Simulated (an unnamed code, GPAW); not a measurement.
## SrHg2N2 (model structure): optical spectrum from first principles

Aim: the dielectric function of SrHg2N2 (model structure), and the optical constants that follow from it. The cell was made here by substitution or stacking, whether or not such a phase is known. It was built so: All Cd replaced by Hg and P replaced by N in the P-3m1 structure of SrCd2P2. The cell is first relaxed with the unnamed code.

Program: GPAW 26.7.0. Level of theory: DFT, PBE, plane-wave PAW (GPAW data sets), scalar-relativistic, RPA, optical limit. Results are calculated unless marked as measured.

### 1. The structure

It takes space group P-3m1 (No. 164, trigonal). Conventional cell: a = 3.819 Å, b = 3.819 Å, c = 6.405 Å, α = 90.00°, β = 90.00°, γ = 120.00°. Nearest to Hg lie 4 N at 2.32 to 2.44 Å. Nearest to Sr lie 6 N at 2.74 Å. Nearest to N lie 4 Hg at 2.32 to 2.44 Å and 3 Sr at 2.74 Å. All Cd replaced by Hg and P replaced by N in the P-3m1 structure of SrCd2P2. Farther neighbours and most contacts between anions are not listed.

### 2. Relaxation

The structure was built or cut out here, so it is relaxed before any spectrum is computed.

This step: DFT, PBE, plane-wave PAW, default files, scalar-relativistic, relaxation (unnamed code).

The input, input.yaml:

```yaml
crystal:
  lattice:
    - [3.8191165968, 0.0, 0.0]
    - [-1.9095582984, 3.3074519928, 0.0]
    - [0.0, 0.0, 6.40519757]
  atoms:
    - { symbol: Hg, position: [0.6666666667, 0.3333333333, 0.36512872] }
    - { symbol: Hg, position: [0.3333333333, 0.6666666667, 0.63487128] }
    - { symbol: Sr, position: [0.0, 0.0, 0.0] }
    - { symbol: "N", position: [0.3333333333, 0.6666666667, 0.25432521] }
    - { symbol: "N", position: [0.6666666667, 0.3333333333, 0.74567479] }
kpoints:
  mp_grid: { grid: [7, 7, 4] }
scf:
  occupations: { method: fermi_dirac, width: 0.05 }
hamiltonian:
  xc: pbe
output:
  forces: true
  stress: true
relax:
  f_tol: 0.02
  max_steps: 50
  cell: {}
```

Command:

```bash
dft run input.yaml --threads 1 --pin off --max-ram 4096MiB --backend cpu --events-out ev --progress --plain --runs-dir out
```

Numbers of over 12 decimals in the logs are rounded to 6 here.

The program printed:

```text
Engine: dft, aarch64-unknown-linux-gnu
Pseudopotentials: kind: paw
Pseudopotential: Hg, paw, valence charge 20, recommended cutoff 420 eV (normal), Hg.paw
Pseudopotential: Sr, paw, valence charge 10, recommended cutoff 420 eV (normal), Sr.paw
Pseudopotential: N, paw, valence charge 5, recommended cutoff 420 eV (normal), N.paw
Functional definition: PBE
  parameter kappa = 0.804
  parameter beta = 0.066725
  exchange = pbe_x(kappa = kappa, mu = beta*pi^2/3)
  correlation = pbe_c(beta = beta)
Crystal: 5 atoms, lattice volume = 80.908 Å³
Basis set: ecut = 420 eV, 1581 PW (Γ), exchange–correlation on 54×54×90 points (8 copies of the dense FFT grid, shifted against one another)
Bands: 36, of which v1, the nominal top of the filled ones, is band 30 counted from 1 (29 counted from 0)
Symmetry: 12 space group operations
Space group: P-3m1 (ITA 164), of the structure as read, at distance tolerance 4.3e-5 Å
k-points: 28 of 196
Non-local potential: Hg, projectors of the file, l = 0: 3, l = 1: 2, l = 2: 2, l = 3: 1
Non-local potential: Sr, projectors of the file, l = 0: 3, l = 1: 2, l = 2: 2
Non-local potential: N, projectors of the file, l = 0: 2, l = 1: 2, l = 2: 1
PAW form: soft (Blöchl's): semilocal exchange-correlation on the pseudo side does not see the compensation charge
PAW one-centre angular grid: Hg, 590 points (default); XC on 64 Gauss nodes
PAW one-centre angular grid: Sr, 110 points (default); XC on 64 Gauss nodes
PAW one-centre angular grid: N, 110 points (default); XC on 64 Gauss nodes
Initial density: superposition of atomic densities (neutral atoms: chi_scale 0, normalization atom), corrected by the library's trained network
Initial wavefunctions: pseudopotential atomic-orbital guess
Functional: x = pbe(κ = 0.804, μ = 0.219515), c = pbe(β = 0.066725)
SCF iter   1: F=—  HF=-31936.464615 eV  |F-HF|=—  |Δ(HF+E_count)|=         —  Δρ=2.84e-3  dr2=1.13e-2  ethr=1.77e-3  ⟨swp⟩=7.6  Hψ=4613  notcnv=0  defer=1
preconditioner: auto → Kerker (q_TF=auto, 2.596 Å⁻¹)  [metal: Δε(μ)=0.121 eV  Ē_g=11.705 eV  σ=0.050 eV  W_gap=0.46  n_scr=22 (ndim 8)  ℏωp=26.8 eV  f_vac=0.005  D(μ)=0.33/eV (n_scr^D=0)]
SCF iter   2: F=—  HF=-31936.468317 eV  |F-HF|=—  |Δ(HF+E_count)|=   3.70e-3  Δρ=1.21e-3  dr2=1.26e-3  ethr=1.89e-5  ⟨swp⟩=2.0  Hψ=1604  notcnv=0  defer=7
SCF iter   3: F=—  HF=-31936.468360 eV  |F-HF|=—  |Δ(HF+E_count)|=   4.27e-5  Δρ=5.26e-4  dr2=3.46e-4  ethr=2.11e-6  ⟨swp⟩=2.5  Hψ=1475  notcnv=0  defer=7
SCF iter   4: F=—  HF=-31936.468327 eV  |F-HF|=—  |Δ(HF+E_count)|=   3.26e-5  Δρ=1.61e-4  dr2=3.99e-5  ethr=5.77e-7  ⟨swp⟩=2.5  Hψ=1469  notcnv=0  defer=7
SCF iter   5: F=—  HF=-31936.468315 eV  |F-HF|=—  |Δ(HF+E_count)|=   1.23e-5  Δρ=4.41e-5  dr2=1.87e-6  ethr=6.65e-8  ⟨swp⟩=2.3  Hψ=1440  notcnv=0  defer=7
SCF iter   6: F=—  HF=-31936.468317 eV  |F-HF|=—  |Δ(HF+E_count)|=   2.15e-6  Δρ=1.08e-5  dr2=1.76e-7  ethr=3.12e-9  ⟨swp⟩=2.0  Hψ=1449  notcnv=0  defer=7
SCF iter   7: F=-31936.468317 eV  HF=-31936.468317 eV  |F-HF|=7.39e-8  |Δ(HF+E_count)|=   1.34e-7  Δρ=5.97e-6  dr2=8.96e-8  ethr=1.67e-10  ⟨swp⟩=5.0  Hψ=3606  notcnv=0
SCF 1 converged in 7 iterations: F = -31936.468317 eV  dr2 = 8.96e-8
  greatest PAW one-centre occupation: 1.000 electrons in one spin orbital (limit 2), on the Hg atom at site 1 (counted from 0), in its partial waves of l = 0
relax step   1: F+E_penalty+E_count = -31936.46831701 eV  Δ(F+E_penalty+E_count) = +0.000e0 eV  max|allowed force component| = 1.364e0 eV/Å  Δτ_max = 0.0000 Å  P = +13.065 GPa  Ω = 80.908 Å³  (7 SCF iters, dr2 threshold 1.00e-7 eV, accepted)
Crystal: 5 atoms, lattice volume = 91.739 Å³
Basis set: ecut = 420 eV, 1787 PW (Γ), exchange–correlation on 54×54×90 points (8 copies of the dense FFT grid, shifted against one another)
Initial density: handed on by an earlier stage of this run
Initial wavefunctions: those handed on with the density
iter 1 solved again at ethr=2.19e-3 eV; its pass at ethr=3.10e-3 eV (dr2=1.31e0 eV) is discarded
SCF iter   1: F=—  HF=-31937.231857 eV  |F-HF|=—  |Δ(HF+E_count)|=         —  Δρ=2.63e-2  dr2=1.33e0  ethr=2.19e-3  ⟨swp⟩=1.0  Hψ=5710  notcnv=0
preconditioner: auto → Kerker (q_TF=auto, 2.542 Å⁻¹)  [metal: Δε(μ)=0.106 eV  Ē_g=11.187 eV  σ=0.050 eV  W_gap=0.45  n_scr=22 (ndim 8)  ℏωp=25.1 eV  f_vac=0.025  D(μ)=0.41/eV (n_scr^D=0)]
SCF iter   2: F=—  HF=-31937.030351 eV  |F-HF|=—  |Δ(HF+E_count)|=   2.02e-1  Δρ=9.21e-3  dr2=3.24e-1  ethr=2.19e-3  ⟨swp⟩=2.0  Hψ=1294  notcnv=0
SCF iter   3: F=—  HF=-31936.987840 eV  |F-HF|=—  |Δ(HF+E_count)|=   4.25e-2  Δρ=4.78e-3  dr2=1.39e-1  ethr=5.40e-4  ⟨swp⟩=1.6  Hψ=1261  notcnv=0  defer=6
SCF iter   4: F=—  HF=-31936.957682 eV  |F-HF|=—  |Δ(HF+E_count)|=   3.02e-2  Δρ=1.87e-3  dr2=1.19e-2  ethr=2.32e-4  ⟨swp⟩=2.6  Hψ=1318  notcnv=0  defer=26
SCF iter   5: F=—  HF=-31936.955672 eV  |F-HF|=—  |Δ(HF+E_count)|=   2.01e-3  Δρ=7.47e-4  dr2=7.19e-4  ethr=1.98e-5  ⟨swp⟩=2.4  Hψ=1450  notcnv=0  defer=26
SCF iter   6: F=—  HF=-31936.955895 eV  |F-HF|=—  |Δ(HF+E_count)|=   2.23e-4  Δρ=2.47e-4  dr2=9.08e-5  ethr=1.20e-6  ⟨swp⟩=2.1  Hψ=1435  notcnv=0  defer=26
SCF iter   7: F=—  HF=-31936.955937 eV  |F-HF|=—  |Δ(HF+E_count)|=   4.17e-5  Δρ=9.54e-5  dr2=1.26e-5  ethr=1.51e-7  ⟨swp⟩=2.0  Hψ=1484  notcnv=0  defer=29
SCF iter   8: F=—  HF=-31936.955947 eV  |F-HF|=—  |Δ(HF+E_count)|=   9.57e-6  Δρ=3.59e-5  dr2=1.77e-6  ethr=2.10e-8  ⟨swp⟩=2.0  Hψ=1423  notcnv=0  defer=29
SCF iter   9: F=-31936.955947 eV  HF=-31936.955947 eV  |F-HF|=1.62e-8  |Δ(HF+E_count)|=   7.73e-7  Δρ=1.09e-5  dr2=1.65e-7  ethr=8.33e-10  ⟨swp⟩=4.9  Hψ=3521  notcnv=0
SCF 2 converged in 9 iterations: F = -31936.955947 eV  dr2 = 1.65e-7
relax step   2: F+E_penalty+E_count = -31936.95594746 eV  Δ(F+E_penalty+E_count) = -4.876e-1 eV  max|allowed force component| = 1.890e-1 eV/Å  Δτ_max = 0.1262 Å  P = -2.386 GPa  Ω = 91.739 Å³  energy of the carried Pulay correction = -1.611e-2 eV  (9 SCF iters, dr2 threshold 5.00e-7 eV, accepted)
Crystal: 5 atoms, lattice volume = 89.444 Å³
Basis set: ecut = 420 eV, 1763 PW (Γ), exchange–correlation on 54×54×90 points (8 copies of the dense FFT grid, shifted against one another)
iter 1 solved again at ethr=2.05e-5 eV; its pass at ethr=3.10e-3 eV (dr2=1.23e-2 eV) is discarded
SCF iter   1: F=—  HF=-31937.029718 eV  |F-HF|=—  |Δ(HF+E_count)|=         —  Δρ=3.60e-3  dr2=1.26e-2  ethr=2.05e-5  ⟨swp⟩=2.4  Hψ=5709  notcnv=0
preconditioner: auto → LDOS  [metal: Δε(μ)=0.071 eV  Ē_g=11.079 eV  σ=0.050 eV  W_gap=0.34  n_scr=22 (ndim 8)  ℏωp=25.4 eV  f_vac=0.015  D(μ)=0.48/eV (n_scr^D=2)  β→1.0]
SCF iter   2: F=—  HF=-31937.032199 eV  |F-HF|=—  |Δ(HF+E_count)|=   2.48e-3  Δρ=2.17e-3  dr2=2.14e-2  ethr=2.05e-5  ⟨swp⟩=2.8  Hψ=1823  notcnv=0
SCF iter   3: F=—  HF=-31937.027853 eV  |F-HF|=—  |Δ(HF+E_count)|=   4.35e-3  Δρ=7.80e-4  dr2=2.32e-3  ethr=2.05e-5  ⟨swp⟩=2.3  Hψ=1637  notcnv=0
SCF iter   4: F=—  HF=-31937.027333 eV  |F-HF|=—  |Δ(HF+E_count)|=   5.20e-4  Δρ=1.80e-4  dr2=3.22e-5  ethr=3.87e-6  ⟨swp⟩=2.0  Hψ=1659  notcnv=0  defer=1
SCF iter   5: F=—  HF=-31937.027373 eV  |F-HF|=—  |Δ(HF+E_count)|=   3.97e-5  Δρ=4.49e-5  dr2=1.40e-6  ethr=5.36e-8  ⟨swp⟩=2.0  Hψ=1435  notcnv=0  defer=1
SCF iter   6: F=-31937.027373 eV  HF=-31937.027373 eV  |F-HF|=1.97e-8  |Δ(HF+E_count)|=   5.05e-7  Δρ=1.43e-5  dr2=1.51e-7  ethr=8.33e-10  ⟨swp⟩=5.0  Hψ=3616  notcnv=0
SCF 3 converged in 6 iterations: F = -31937.027373 eV  dr2 = 1.51e-7
relax step   3: F+E_penalty+E_count = -31937.02737299 eV  Δ(F+E_penalty+E_count) = -7.143e-2 eV  max|allowed force component| = 7.802e-2 eV/Å  Δτ_max = 0.0422 Å  P = -0.547 GPa  Ω = 89.444 Å³  energy of the carried Pulay correction = -1.287e-2 eV  (6 SCF iters, dr2 threshold 5.00e-7 eV, accepted)
[... from here on, the SCF cycles and remarks between the steps are left out ...]
relax step   4: F+E_penalty+E_count = -31937.04307254 eV  Δ(F+E_penalty+E_count) = -1.570e-2 eV  max|allowed force component| = 1.235e-1 eV/Å  Δτ_max = 0.0226 Å  P = -1.500 GPa  Ω = 90.511 Å³  energy of the carried Pulay correction = -1.439e-2 eV  (6 SCF iters, dr2 threshold 5.00e-7 eV, accepted)
relax step   5: F+E_penalty+E_count = -31937.05377656 eV  Δ(F+E_penalty+E_count) = -1.070e-2 eV  max|allowed force component| = 1.031e-1 eV/Å  Δτ_max = 0.0332 Å  P = +0.001 GPa  Ω = 88.800 Å³  energy of the carried Pulay correction = -1.194e-2 eV  (6 SCF iters, dr2 threshold 5.00e-7 eV, accepted)
relax step   6: F+E_penalty+E_count = -31937.05642058 eV  Δ(F+E_penalty+E_count) = -2.644e-3 eV  max|allowed force component| = 1.911e-2 eV/Å  Δτ_max = 0.0187 Å  P = +0.031 GPa  Ω = 88.924 Å³  energy of the carried Pulay correction = -1.212e-2 eV  (5 SCF iters, dr2 threshold 5.00e-7 eV, accepted)
relax step   7: F+E_penalty+E_count = -31937.05643882 eV  Δ(F+E_penalty+E_count) = -1.824e-5 eV  max|allowed force component| = 4.269e-3 eV/Å  Δτ_max = 0.0032 Å  P = +0.012 GPa  Ω = 88.981 Å³  energy of the carried Pulay correction = -1.220e-2 eV  (6 SCF iters, dr2 threshold 1.03e-8 eV, accepted)
relax step   8: F+E_penalty+E_count = -31937.07744348 eV  Δ(F+E_penalty+E_count) = -2.100e-2 eV  max|allowed force component| = 5.259e-3 eV/Å  Δτ_max = 0.0000 Å  P = +0.296 GPa  Ω = 88.981 Å³  stress off target by 4.97e-1 GPa  SCF on the basis re-selected at this cell (its energy is not comparable with the rows above)  (7 SCF iters)
relax step   9: F+E_penalty+E_count = -31937.07763344 eV  Δ(F+E_penalty+E_count) = -1.900e-4 eV  max|allowed force component| = 1.511e-3 eV/Å  Δτ_max = 0.0038 Å  P = +0.038 GPa  Ω = 89.330 Å³  energy of the carried Pulay correction = -5.190e-4 eV  (5 SCF iters, dr2 threshold 5.00e-7 eV, accepted)
relax step  10: F+E_penalty+E_count = -31937.07756949 eV  Δ(F+E_penalty+E_count) = +6.395e-5 eV  max|allowed force component| = 2.367e-4 eV/Å  Δτ_max = 0.0006 Å  P = -0.001 GPa  Ω = 89.381 Å³  energy of the carried Pulay correction = -5.950e-4 eV  (5 SCF iters, dr2 threshold 9.56e-9 eV, accepted)
iter 1 solved again at ethr=2.78e-6 eV; its pass at ethr=3.10e-3 eV (dr2=1.67e-3 eV) is discarded
SCF iter   1: F=—  HF=-31937.078033 eV  |F-HF|=—  |Δ(HF+E_count)|=         —  Δρ=1.20e-4  dr2=3.51e-7  ethr=2.78e-6  ⟨swp⟩=3.0  Hψ=6983  notcnv=0
eigensolver tolerance schedule: the retry pair's looser diagonalisation over-reported the residual by 4760.19 of it (diagonalisation noise at an unbounded share of the residual, at the tolerance the schedule requests for it); recorded, not acted on — ethr = c·dr2/N_el stays at c = 1.0e-1
preconditioner: auto → LDOS  [metal: Δε(μ)=0.028 eV  Ē_g=11.091 eV  σ=0.050 eV  W_gap=0.14  n_scr=22 (ndim 8)  ℏωp=25.5 eV  f_vac=0.011  D(μ)=0.50/eV (n_scr^D=2)  β→1.0]
SCF iter   2: F=—  HF=-31937.078183 eV  |F-HF|=—  |Δ(HF+E_count)|=   1.50e-4  Δρ=1.18e-5  dr2=1.41e-7  ethr=5.85e-10  ⟨swp⟩=3.2  Hψ=2512  notcnv=0
SCF iter   3: F=—  HF=-31937.078183 eV  |F-HF|=—  |Δ(HF+E_count)|=   4.60e-8  Δρ=9.30e-6  dr2=1.01e-7  ethr=2.36e-10  ⟨swp⟩=2.1  Hψ=1519  notcnv=0
SCF iter   4: F=—  HF=-31937.078183 eV  |F-HF|=—  |Δ(HF+E_count)|=   1.55e-8  Δρ=3.96e-6  dr2=1.64e-8  ethr=1.68e-10  ⟨swp⟩=2.0  Hψ=1138  notcnv=0
SCF iter   5: F=—  HF=-31937.078183 eV  |F-HF|=—  |Δ(HF+E_count)|=  1.06e-10  Δρ=7.55e-7  dr2=7.78e-10  ethr=2.73e-11  ⟨swp⟩=2.0  Hψ=1144  notcnv=0
SCF iter   6: F=-31937.078183 eV  HF=-31937.078183 eV  |F-HF|=0.00e0  |Δ(HF+E_count)|=  9.82e-11  Δρ=1.62e-7  dr2=2.24e-11  ethr=1.00e-12  ⟨swp⟩=4.0  Hψ=4548  notcnv=0
SCF 11 converged in 6 iterations: F = -31937.078183 eV  dr2 = 2.24e-11
relax step  11: F+E_penalty+E_count = -31937.07818334 eV  Δ(F+E_penalty+E_count) = -6.139e-4 eV  max|allowed force component| = 3.385e-4 eV/Å  Δτ_max = 0.0000 Å  P = +0.002 GPa  Ω = 89.381 Å³  stress off target by 1.50e-2 GPa  SCF on the basis re-selected at this cell (its energy is not comparable with the rows above)  (6 SCF iters)
basis re-selected at this cell: Δ(F+E_penalty+E_count) = -6.139e-4 eV, ΔP = +0.003 GPa vs the last step (what re-selecting the basis moved, of the pressure what is left beyond the Pulay correction that the steps carried, after the strain that the cell walked since its last selection, with what the two solves' SCF thresholds leave and, on support functions, any second-order correction that the steps lacked; it is no m [...]
SCF converged after 6 iterations
Free energy (F): -31937.078183 eV
Harris-Foulkes:  -31937.078183 eV  (|F-HF|=0.00e0)
Internal energy: -31937.074124 eV  (E = F + TS)
E sigma→0 (E₀):  -31937.076154 eV
Entropy (-TS):   -0.004059 eV (-0.812 meV/atom)
Fermi energy:    11.860657 eV
--- Per-component energies (eV) ---
  E_band       = -867.860807
  E_kinetic    = 1702.975321
  E_local      = -6792.340881  (includes V_loc(G=0)·N_el)
  E_nonlocal   = 440.157517
  E_hartree    = 2787.560629
  E_xc         = -732.545332
  E_vxc        = -837.086800  (∫ρ·V_xc dr)
  E_paw        = -22835.117846  (= ΣΔE_a)
  E_vpaw       = -956.689107  (= ΣTr[D̂ρ^β])
  E_aug_tail   = 0.002028  (compensation charges beyond the density's cutoff)
  E_ewald      = -6507.765560
  E_smearing   = -0.004059  (= −TS)
  E_closure    = 0.000000  (closes the sum)
  Σ components = -31937.078183   (vs F -31937.078183, Δ=0.00e0)
--- Forces (eV/Å), atoms counted from 1 ---
  atom   1  Hg     0.00000000     0.00000000    -0.00011489
  atom   2  Hg     0.00000000    -0.00000000     0.00011489
  atom   3  Sr    -0.00000000    -0.00000000     0.00000000
  atom   4  N      0.00000000    -0.00000000     0.00033855
  atom   5  N      0.00000000     0.00000000    -0.00033855
  max |Σ_I F_I| component: 1.66e-27 eV/Å
--- Stress (GPa, compression-positive) ---
       -0.004923       0.000000       0.000000
        0.000000      -0.004923      -0.000000
        0.000000      -0.000000       0.014956
  P = ⅓ Tr σ = 0.0017 GPa (0.017 kbar)
--- Relaxed structure (9 steps of the walk, 9 accepted, 2 SCFs on fresh bases) ---
  F+E_penalty+E_count = -31937.07818334 eV   max|allowed force component| = 3.385e-4 eV/Å   (the final SCF, on the basis selected at the relaxed cell)
  cell:  # Å, volume = 89.3810 Å³
    - [3.870803, 0, 0.0]
    - [-1.935402, 3.352214, 0]
    - [0.0, 0, 6.888303]
  atoms:
    - { symbol: Hg, position: [0.666667, 0.333333, 0.345913] }
    - { symbol: Hg, position: [0.333333, 0.666667, 0.654087] }
    - { symbol: Sr, position: [0, 0, 0.0] }
    - { symbol: N, position: [0.333333, 0.666667, 0.226298] }
    - { symbol: N, position: [0.666667, 0.333333, 0.773702] }
```

It took 35 s on 1 thread of Arm Neoverse V2, shared host; peak memory 0.39 GiB.

Step by step:

```csv
step,energy less that of the first step (eV),largest force component (eV/Å),pressure (GPa),volume (Å³)
1,0.0000,1.3644,13.06,80.91
2,-0.4876,0.1890,-2.39,91.74
3,-0.5591,0.0780,-0.55,89.44
4,-0.5748,0.1235,-1.50,90.51
5,-0.5855,0.1031,0.00,88.80
6,-0.5881,0.0191,0.03,88.92
7,-0.5881,0.0043,0.01,88.98
8*,-0.6091,0.0053,0.30,88.98
9,-0.6093,0.0015,0.04,89.33
10,-0.6093,0.0002,0.00,89.38
11*,-0.6099,0.0003,0.00,89.38
```

Relaxation steps marked * repeat the geometry before them on a plane-wave basis chosen anew for their cell, so energy and pressure can jump there.

Forces are held to the 12 operations that the run works with; a distortion that breaks them can't arise in this run.

```csv
"conventional cell, symmetrised",before,after,change
a (Å),3.819,3.871,+1.4 %
b (Å),3.819,3.871,+1.4 %
c (Å),6.405,6.888,+7.5 %
volume (Å³/atom),16.18,17.88,+10.5 %
```

The atoms that moved most (Å, as changes of fractional coordinates times the final cell):

```csv
atom,dx,dy,dz,length
N5,0.000,0.000,0.193,0.193
N4,0.000,0.000,-0.193,0.193
Hg1,0.000,0.000,-0.132,0.132
Hg2,0.000,0.000,0.132,0.132
```

Final coordinates:

```cif
data_structure
_symmetry_space_group_name_H-M 'P 1'
_symmetry_Int_Tables_number 1
_cell_length_a 3.8708
_cell_length_b 3.8708
_cell_length_c 6.8883
_cell_angle_alpha 90.000
_cell_angle_beta 90.000
_cell_angle_gamma 120.000
_cell_volume 89.38
loop_
_atom_site_label
_atom_site_type_symbol
_atom_site_fract_x
_atom_site_fract_y
_atom_site_fract_z
_atom_site_occupancy
Hg1 Hg 0.66667 0.33333 0.34591 1
Hg2 Hg 0.33333 0.66667 0.65409 1
Sr3 Sr 0.00000 0.00000 0.00000 1
N4 N 0.33333 0.66667 0.22630 1
N5 N 0.66667 0.33333 0.77370 1
```

The relaxation ends with a largest force component of 3.4e-4 eV/Å and a pressure of 0.00 GPa.

[end of part 1 of 3]

[Machine, clock and banner lines and Python warnings are left out of the logs.]

[Logs are printed without paths, hosts, clocks, repeated set-up lines and the standing remarks that a program may print on its own settings, such as how far it seeks lower states.]

[Hosts, paths, dates, database ids (printed as entryN), source tags and the programs' standing remarks are cut or masked in the printed files.]
